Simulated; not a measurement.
# 1T-MnBr2 monolayer in a perpendicular field, part 2 of 3

Aim: how the 1T-MnBr2 monolayer screens a field along its normal, and what the field does to its bands. A positive field points along +c.

Plane-wave DFT, PBE-D3(BJ), built-in PAW (set soft_1); PAW set soft_1.

So far. Step 2 (Relaxation): The lattice constant a goes from 3.534 to 3.821 Å.

## 3. Single point, field 0

A sawtooth potential applies the field, turning back in the middle of the vacuum. With the dipole correction the typed value is the field outside the slab. The induced dipole is small, so the SCF threshold is tight.

The cell differs from the one that the last finished run ended in (c 37.027 → 21.052 Å).

File input.yaml:

```yaml
crystal:
  lattice:
    - [3.8207676847, 0.0, 0.0]
    - [-1.9103838424, 3.3088818769, 0.0]
    - [0.0, 0.0, 21.0519593827]
  atoms:
    - { symbol: Br, position: [0.6666666667, 0.3333333333, 0.4275136502], spin: 0.11 }
    - { symbol: Mn, position: [0.0, 0.0, 0.5], spin: 4.41 }
    - { symbol: Br, position: [0.3333333333, 0.6666666667, 0.5724863498], spin: 0.11 }
magnetization:
  spin_polarized: true
kpoints:
  mp_grid: { grid: [18, 18, 1] }
  band_path:
    path: [[0, 0, 0], [0.5, 0, 0], [0.33333333, 0.33333333, 0], [0, 0, 0]]
    npoints: 16
hamiltonian:
  xc: pbe
  dispersion: d3bj
  pseudopotentials: { kind: paw, paw: { folder: soft_1 } }
scf:
  occupations: { method: fermi_dirac, width: 0.02585 }
  convergence: { dr2_threshold: 1.0e-10 }
efield:
  axis: 3
  dipole_correction: true
  ramp_position: 0.97
  ramp_width: 0.06
  amplitude: 0
output:
  dos: { projected: true, e_range: [-6, 5] }
  write_potential: true
  write_density: true
  volumetric_format: npy
  elf: true
```

Run with:

```bash
> dft run input.yaml --threads 2 --pin off --max-ram 3072MiB --backend cpu --events-out ev --progress --plain --runs-dir out
```

Numbers of over 12 decimals in the logs are rounded to 6 here.

Output:

```text
[...]
Crystal: 3 atoms, lattice volume = 266.149 Å³
Basis set: ecut = 420 eV, 5195 PW (Γ)
Bands: 21, of which v1, the nominal top of the filled ones, is band 15 counted from 1 (14 counted from 0)
Symmetry: 6 space group operations
k-points: 37 of 324 (time reversal used)
[...]
Starting moments: Σ|m| = 4.63 μB on 3 of 3 sites
[...]
SCF iter   1: F=—  HF=-9467.256678 eV  |F-HF|=—  |Δ(HF+E_count)|=         —  Δρ=1.88e-2 (↑1.88e-2 ↓7.04e-3)  dr2=5.44e-1  dr2_m=3.14e-1  M=5.000 μB ∫|m|=5.001 μB  β_m=1.00  ethr=1.86e-3  p=0.000 e·Å  D=1.43e-14 V/Å  ΔV_dip=-0.00 eV  dr2_dipole=7.21e-12  V_vac-E_F(+/−)=5.10/5.10 eV  ⟨swp⟩=1.0  Hψ=11799  notcnv=0
[...]
efield: sawtooth ramp at fractional position 0.9700 (set: `efield.ramp_position`, or a place that a band, a saddle search or an elastic batch's reference lends), width 0.0600; the density the first Hamiltonian is built on has a dipole p = 0.000 e·Å; the dipole correction subtracts the counter field D = 1.43e-14 V/Å, which shifts the + side's vacuum level by -0.00 eV against the − side's; the planar-averaged density in the ramp window peaks in size at 5.1e-7 e/Å³
[...]
SCF iter   2: F=—  HF=-9467.680975 eV  |F-HF|=—  |Δ(HF+E_count)|=   4.24e-1  Δρ=4.53e-3 (↑3.39e-3 ↓4.53e-3)  dr2=1.28e-1  dr2_m=1.48e-3  M=5.000 μB ∫|m|=5.001 μB  β_m=1.00  ethr=1.86e-3  p=-0.000 e·Å  D=-9.39e-7 V/Å  ΔV_dip=0.00 eV  dr2_dipole=4.50e-12  V_vac-E_F(+/−)=4.70/4.70 eV  ⟨swp⟩=3.4  Hψ=2826  notcnv=0  defer=1  κ⁻¹=1.0e0(r=1)
density mixer auto → broyden: gapped, with few screened modes (density of states about μ 0.16 of a free-electron gas's, 12 screened modes)
SCF iter   3: F=—  HF=-9467.991633 eV  |F-HF|=—  |Δ(HF+E_count)|=   3.11e-1  Δρ=2.61e-3 (↑2.27e-3 ↓2.61e-3)  dr2=4.42e-2  dr2_m=1.85e-4  M=5.000 μB ∫|m|=5.002 μB  β_m=1.00  ethr=4.42e-4  p=-0.000 e·Å  D=-1.21e-7 V/Å  ΔV_dip=0.00 eV  dr2_dipole=1.53e-13  V_vac-E_F(+/−)=4.85/4.85 eV  ⟨swp⟩=2.9  Hψ=2852  notcnv=0  defer=4  κ⁻¹=4.0e-2(r=2)
[...]
SCF iter  14: F=-9468.234406 eV  HF=-9468.234406 eV  |F-HF|=7.28e-12  |Δ(HF+E_count)|=  6.91e-11  Δρ=2.62e-8 (↑1.78e-8 ↓2.62e-8)  dr2=3.64e-12  dr2_m=1.69e-13  M=5.000 μB ∫|m|=5.002 μB  ethr=1.00e-12  p=-0.000 e·Å  D=-4.11e-8 V/Å  ΔV_dip=0.00 eV  dr2_dipole=2.96e-14  V_vac-E_F(+/−)=5.17/5.17 eV  ⟨swp⟩=2.5  Hψ=4536  notcnv=0
SCF 1 converged in 14 iterations: F = -9468.234406 eV  dr2 = 3.64e-12
[...]
the search or the solves at the SCF's close seem to have found levels that the self-consistency loop had missed (the run counts 1). By its estimate they hold under 1e-12 electrons; where the run keeps them, the occupations were computed again with them
[...]
this state was not tested for a lower state beside it, because the mixer in use, unlike msr1, does not test its closes by its own steps (another_mixer; see scf.mixing.algorithm and scf.lower_state_search)
NSCF: frozen V_eff on 49 k-points
efield: sawtooth ramp at fractional position 0.9700 (kept from the solve that this one continues, or follows in the run), width 0.0600; the density the first Hamiltonian is built on has a dipole p = -0.000 e·Å; the dipole correction subtracts the counter field D = -4.11e-8 V/Å, which shifts the + side's vacuum level by +0.00 eV against the − side's; the planar-averaged density in the ramp window peaks in size at 4.9e-7 e/Å³
SCF converged after 14 iterations
Magnetization: 5.0000 μB (17.0000 up, 12.0000 down)
Absolute magnetization: 5.0005 μB (∫|ρ↑−ρ↓|, with the PAW one-centre terms)
[...]
Per-site moments (μB) at R_I (Å): [(0.111209, 1.106446), (4.414634, 1.106446), (0.111209, 1.106446)]
Free energy (F): -9468.234406 eV
[...]
Internal energy: -9468.234406 eV  (E = F + TS)
E sigma→0 (E₀):  -9468.234406 eV
Fermi energy:    -1.895097 eV
Dipole field:    D = 0.000000 V/Å  (p = 0.000000 e·Å, saw-weighted, corrected)
Work function:   Φ+ = 5.1652 eV   Φ− = 5.1652 eV
Levels:          The Fermi level and band energies are counted from a zero that moves with the ramp; work functions are not
[...]
--- Band table (eV; the first three rows and the last of 74) ---
  k-point 0 ↑: bands = [... 11 lower, -4.7106, -4.5584, -4.1337, -4.1337, -2.6212, -2.6212, 0.6382, 1.9818, ... 2 higher]
  k-point 1 ↑: bands = [... 11 lower, -4.6761, -4.6367, -4.1297, -4.1226, -2.7141, -2.6373, 0.7599, 2.1309, ... 2 higher]
  k-point 2 ↑: bands = [... 11 lower, -4.7429, -4.6004, -4.1308, -4.1058, -2.9375, -2.6778, 1.0798, 2.4967, ... 2 higher]
  k-point 36 ↓: bands = [... 11 lower, -5.0516, -0.5563, -0.3987, -0.3987, 0.1873, 0.1873, 3.3852, 4.6744, ... 2 higher]
```

Elapsed: 43 s, on 2 threads of Arm Neoverse V1, shared host; peak memory 0.75 GiB; 83 s of CPU time.

The column dr2 measures how far the density is from self-consistency, as an energy; F and HF (Harris–Foulkes) agree once it is small.

This step gave:

```yaml
gap_on_the_k_mesh: 1.464 eV
dipole_along_the_normal: 2.34e-7 e·Å
gap_along_the_path: 1.464 eV
ionisation_energy_upper_face: 5.891 eV
electron_affinity_upper_face: 4.428 eV
gap_the_smaller_of_path_and_mesh: 1.464 eV
```

Running mean over a fixed 2.8 Å (it still follows the layers) of the planar mean; the ramp of the sawtooth is left out. Electron's electrostatic potential energy less the Fermi level against z:

```
z (Å)  electron's electrostatic potential energy less the Fermi level (eV)
 2.92                                                                 5.17
 3.36                                                                 5.17
 3.80                                                                 5.17
 4.09                                                                 5.17
 4.53                                                                 5.16
 4.97                                                                 5.16
 5.41                                                                 5.16
 5.85                                                                 5.15
 6.14                                                                 5.12
 6.58                                                                 4.98
 7.02                                                                 4.40
 7.46                                                                 2.83
 7.89                                                                0.795
 8.33                                                               -0.852
 8.63                                                                -1.84
 9.06                                                                -3.86
 9.50                                                                -5.89
 9.94                                                                -6.62
10.38                                                                -6.45
10.67                                                                -6.45
11.11                                                                -6.62
11.55                                                                -5.89
11.99                                                                -3.86
12.43                                                                -1.84
12.72                                                               -0.852
13.16                                                                0.795
13.60                                                                 2.83
14.03                                                                 4.40
14.47                                                                 4.98
14.91                                                                 5.12
15.20                                                                 5.15
15.64                                                                 5.16
16.08                                                                 5.16
16.52                                                                 5.16
16.96                                                                 5.17
17.25                                                                 5.17
17.69                                                                 5.17
18.13                                                                 5.17
```

The density of states has structure finer than the step of the table below, so its rows give means over 0.2 eV, whole bins alone (the curve runs from -6 to 2.71 eV). Peaks (eV: height): total -4.95: 17.2, -4.29: 13.1, -4.21: 11.5, -3.08: 9.64, -2.88: 9.19, 1.61: 10.2, 2.02: 7.70; up -4.95: 14.9, -4.29: 12.3, -4.21: 10.8, -2.88: 6.98, -2.69: 5.71, -2.22: 5.58, -1.01: 6.97; down -4.76: 5.03, -3.22: 5.47, -3.08: 8.62, 1.09: 4.44, 1.53: 10.00, 1.61: 10.2, 2.02: 7.70.

The density of states by energy, zero at the Fermi level of the run, which the smearing sets inside the gap; means over each step; values in states/eV a cell:

```
energy (eV)    total      up     down
       -5.8    0.689   0.689        0
       -5.6     1.07    1.07        0
       -5.4     2.28    2.03    0.256
       -5.2     2.07    1.10    0.964
       -5.0     5.58    3.89     1.69
       -4.8     3.63    1.27     2.36
       -4.6     2.89   0.809     2.08
       -4.4     4.37    3.36     1.01
       -4.2     6.92    6.22    0.699
       -4.0     2.33    1.63    0.699
       -3.8     2.40    1.28     1.13
       -3.6     4.45    1.93     2.52
       -3.4     5.50    2.68     2.83
       -3.2     5.91    1.24     4.67
       -3.0     5.96    2.11     3.85
       -2.8     7.07    5.06     2.01
       -2.6     5.43    3.29     2.13
       -2.4     4.62    4.00    0.625
       -2.2     2.50    2.10    0.402
       -2.0  0.00428       0  0.00428
       -1.8        0       0        0
       -1.6        0       0        0
       -1.4    0.384   0.384        0
       -1.2     3.43    3.43        0
       -1.0     4.54    4.54        0
       -0.8     1.37    1.37        0
       -0.6        0       0        0
       -0.4        0       0        0
       -0.2        0       0        0
        0.0        0       0        0
        0.2        0       0        0
        0.4        0       0        0
        0.6        0       0        0
        0.8     1.13       0     1.13
        1.0     2.34       0     2.34
        1.2     2.67       0     2.67
        1.4     3.22       0     3.22
        1.6     5.48       0     5.48
        1.8    0.888       0    0.888
        2.0     5.40       0     5.40
        2.2     3.66       0     3.66
        2.4    0.156       0    0.156
        2.6   0.0629  0.0629        0
```

Projected DOS per atom over height of the atomic layer and energy from the Fermi level. Layers: Br Mn Br from below.

Values in states/eV, 22 rows by 3 columns, each cell a mean:
```
0.01 0.09 0.01
0.33 3.48 0.33
0.08 2.62 0.08
0.06 3.27 0.06
0.03 1.88 0.03
0.00 0.00 0.00
0.00 0.00 0.00
0.00 0.00 0.00
0.09 0.12 0.09
1.02 1.71 1.02
0.24 0.48 0.24
0.00 0.00 0.00
0.76 1.29 0.76
1.46 3.05 1.46
1.94 2.18 1.94
2.14 0.99 2.14
1.00 0.51 1.00
1.62 2.22 1.62
1.23 0.50 1.23
1.48 0.67 1.48
0.80 0.57 0.80
0.20 0.17 0.20
```
Columns: height of the atomic layer (Å) from 9 to 12.1; rows upwards: energy from the Fermi level (eV) from -5.96 to 2.68.

Projected DOS per atom, spin up over height of the atomic layer and energy from the Fermi level. Layers: Br Mn Br from below.

Ten even steps from '0' (0.00 states/eV) to '9' (2.97 states/eV), each cell a mean:
```
000
000
000
000
000
000
000
000
000
353
010
000
141
191
151
222
111
474
010
212
212
000
```
Columns: height of the atomic layer (Å) from 9 to 12.1; rows upwards: energy from the Fermi level (eV) from -5.96 to 2.68.

Projected DOS per atom, spin down over height of the atomic layer and energy from the Fermi level. Layers: Br Mn Br from below.

Ten even steps from '0' (0.00 states/eV) to '9' (3.48 states/eV), each cell a mean:
```
000
090
070
090
050
000
000
000
000
000
000
000
000
202
414
303
101
000
202
101
000
000
```
Columns: height of the atomic layer (Å) from 9 to 12.1; rows upwards: energy from the Fermi level (eV) from -5.96 to 2.68.

Deep bands are left out, so band numbers here count from the lowest band kept and differ from the log's. The electronic bands at the labelled points (eV, zero at the Fermi level of the run, which the smearing sets inside the gap; # counts the bands kept):

```
  point  up #8  up #9  up #10  up #11  down #7  down #8  down #9  down #10
      Γ  -2.24  -2.24   -0.73   -0.73     1.08     1.08     1.23      2.12
halfway  -2.32  -2.31   -1.35   -0.87     0.92     1.42     1.53      1.88
      M  -2.78  -2.62   -0.97   -0.86     0.74     1.55     1.62      2.19
halfway  -2.66  -2.51   -1.15   -1.02     1.05     1.54     1.56      2.05
      K  -2.51  -2.51   -1.19   -1.19     1.34     1.50     1.50      2.08
halfway  -2.40  -2.28   -1.18   -1.16     1.18     1.23     1.60      1.91
      Γ  -2.24  -2.24   -0.73   -0.73     1.08     1.08     1.23      2.12
```

Spin density in the ca plane at fractional y = 0.000, with atoms of Mn within 0.2 Å of it.

Ten even steps from '0' (0.0 e/Å³) to '9' (7.8 e/Å³), each cell a mean:
```
00000000000000000000000264000000000000000000
00000000000000000000000010000000000000000000
00000000000000000000000000000000000000000000
00000000000000000000000000000000000000000000
00000000000000000000000000000000000000000000
00000000000000000000000000000000000000000000
00000000000000000000000000000000000000000000
00000000000000000000000000000000000000000000
00000000000000000000000132000000000000000000
00000000000000000000000396100000000000000000
```
Columns run along c (16.0 Å, from fractional 0.08 to 0.84 of the cell), rows up along a (3.8 Å). Atoms in or near the plane, at fractional coordinates: Mn at (0.50, 0.00).

ELF of down spins in the ca plane at fractional y = 0.000, with atoms of Mn within 0.2 Å of it. It is the smooth field of the valence electrons, not physical close to the nuclei.

Values, 6 rows by 16 columns, each cell a mean:
```
0.00 0.00 0.00 0.00 0.00 0.00 0.04 0.10 0.43 0.41 0.10 0.03 0.00 0.00 0.00 0.00
0.00 0.00 0.00 0.00 0.00 0.04 0.30 0.56 0.21 0.22 0.56 0.29 0.03 0.00 0.00 0.00
0.00 0.00 0.00 0.00 0.00 0.12 0.58 0.77 0.40 0.42 0.77 0.57 0.11 0.00 0.00 0.00
0.00 0.00 0.00 0.00 0.00 0.10 0.53 0.75 0.38 0.39 0.75 0.52 0.09 0.00 0.00 0.00
0.00 0.00 0.00 0.00 0.00 0.02 0.19 0.41 0.20 0.20 0.41 0.18 0.02 0.00 0.00 0.00
0.00 0.00 0.00 0.00 0.00 0.00 0.02 0.05 0.52 0.50 0.05 0.02 0.00 0.00 0.00 0.00
```
Columns run along c (16.0 Å, from fractional 0.08 to 0.84 of the cell), rows up along a (3.8 Å). Atoms in or near the plane, at fractional coordinates: Mn at (0.50, 0.00).

ELF in the ca plane at fractional y = 0.000, with atoms of Mn within 0.2 Å of it. It is the smooth field of the valence electrons, not physical close to the nuclei.

Ten even steps from '0' (0.00) to '9' (0.80), each cell a mean:
```
00000000000000000000113687411000000000000000
00000000000000000012221354212210000000000000
00000000000000001246652111246653200000000000
00000000000000013589986211479986420000000000
00000000000000024799997312689998521000000000
00000000000000014689997312589997521000000000
00000000000000002468874211368875310000000000
00000000000000000124431232124432100000000000
00000000000000000001112576311100000000000000
00000000000000000000013798511000000000000000
```
Columns run along c (16.0 Å, from fractional 0.08 to 0.84 of the cell), rows up along a (3.8 Å). Atoms in or near the plane, at fractional coordinates: Mn at (0.50, 0.00).

The gap is 1.46 eV, with the valence edge 5.89 eV and the conduction edge 4.43 eV under the upper vacuum level.

(Continued in part 3 of 3.)

[Logs are printed without paths, hosts, clocks, repeated set-up lines and the standing remarks that a program may print on its own settings, such as how far it seeks lower states.]

[Hosts, paths, dates, database ids (printed as entryN), source tags and the programs' standing remarks are cut or masked in the printed files.]

[Maps of the electrostatic potential energy from the program leave out the sawtooth potential of an applied field or a dipole correction, so their vacuum need not be flat; planar profiles and work functions include it.]
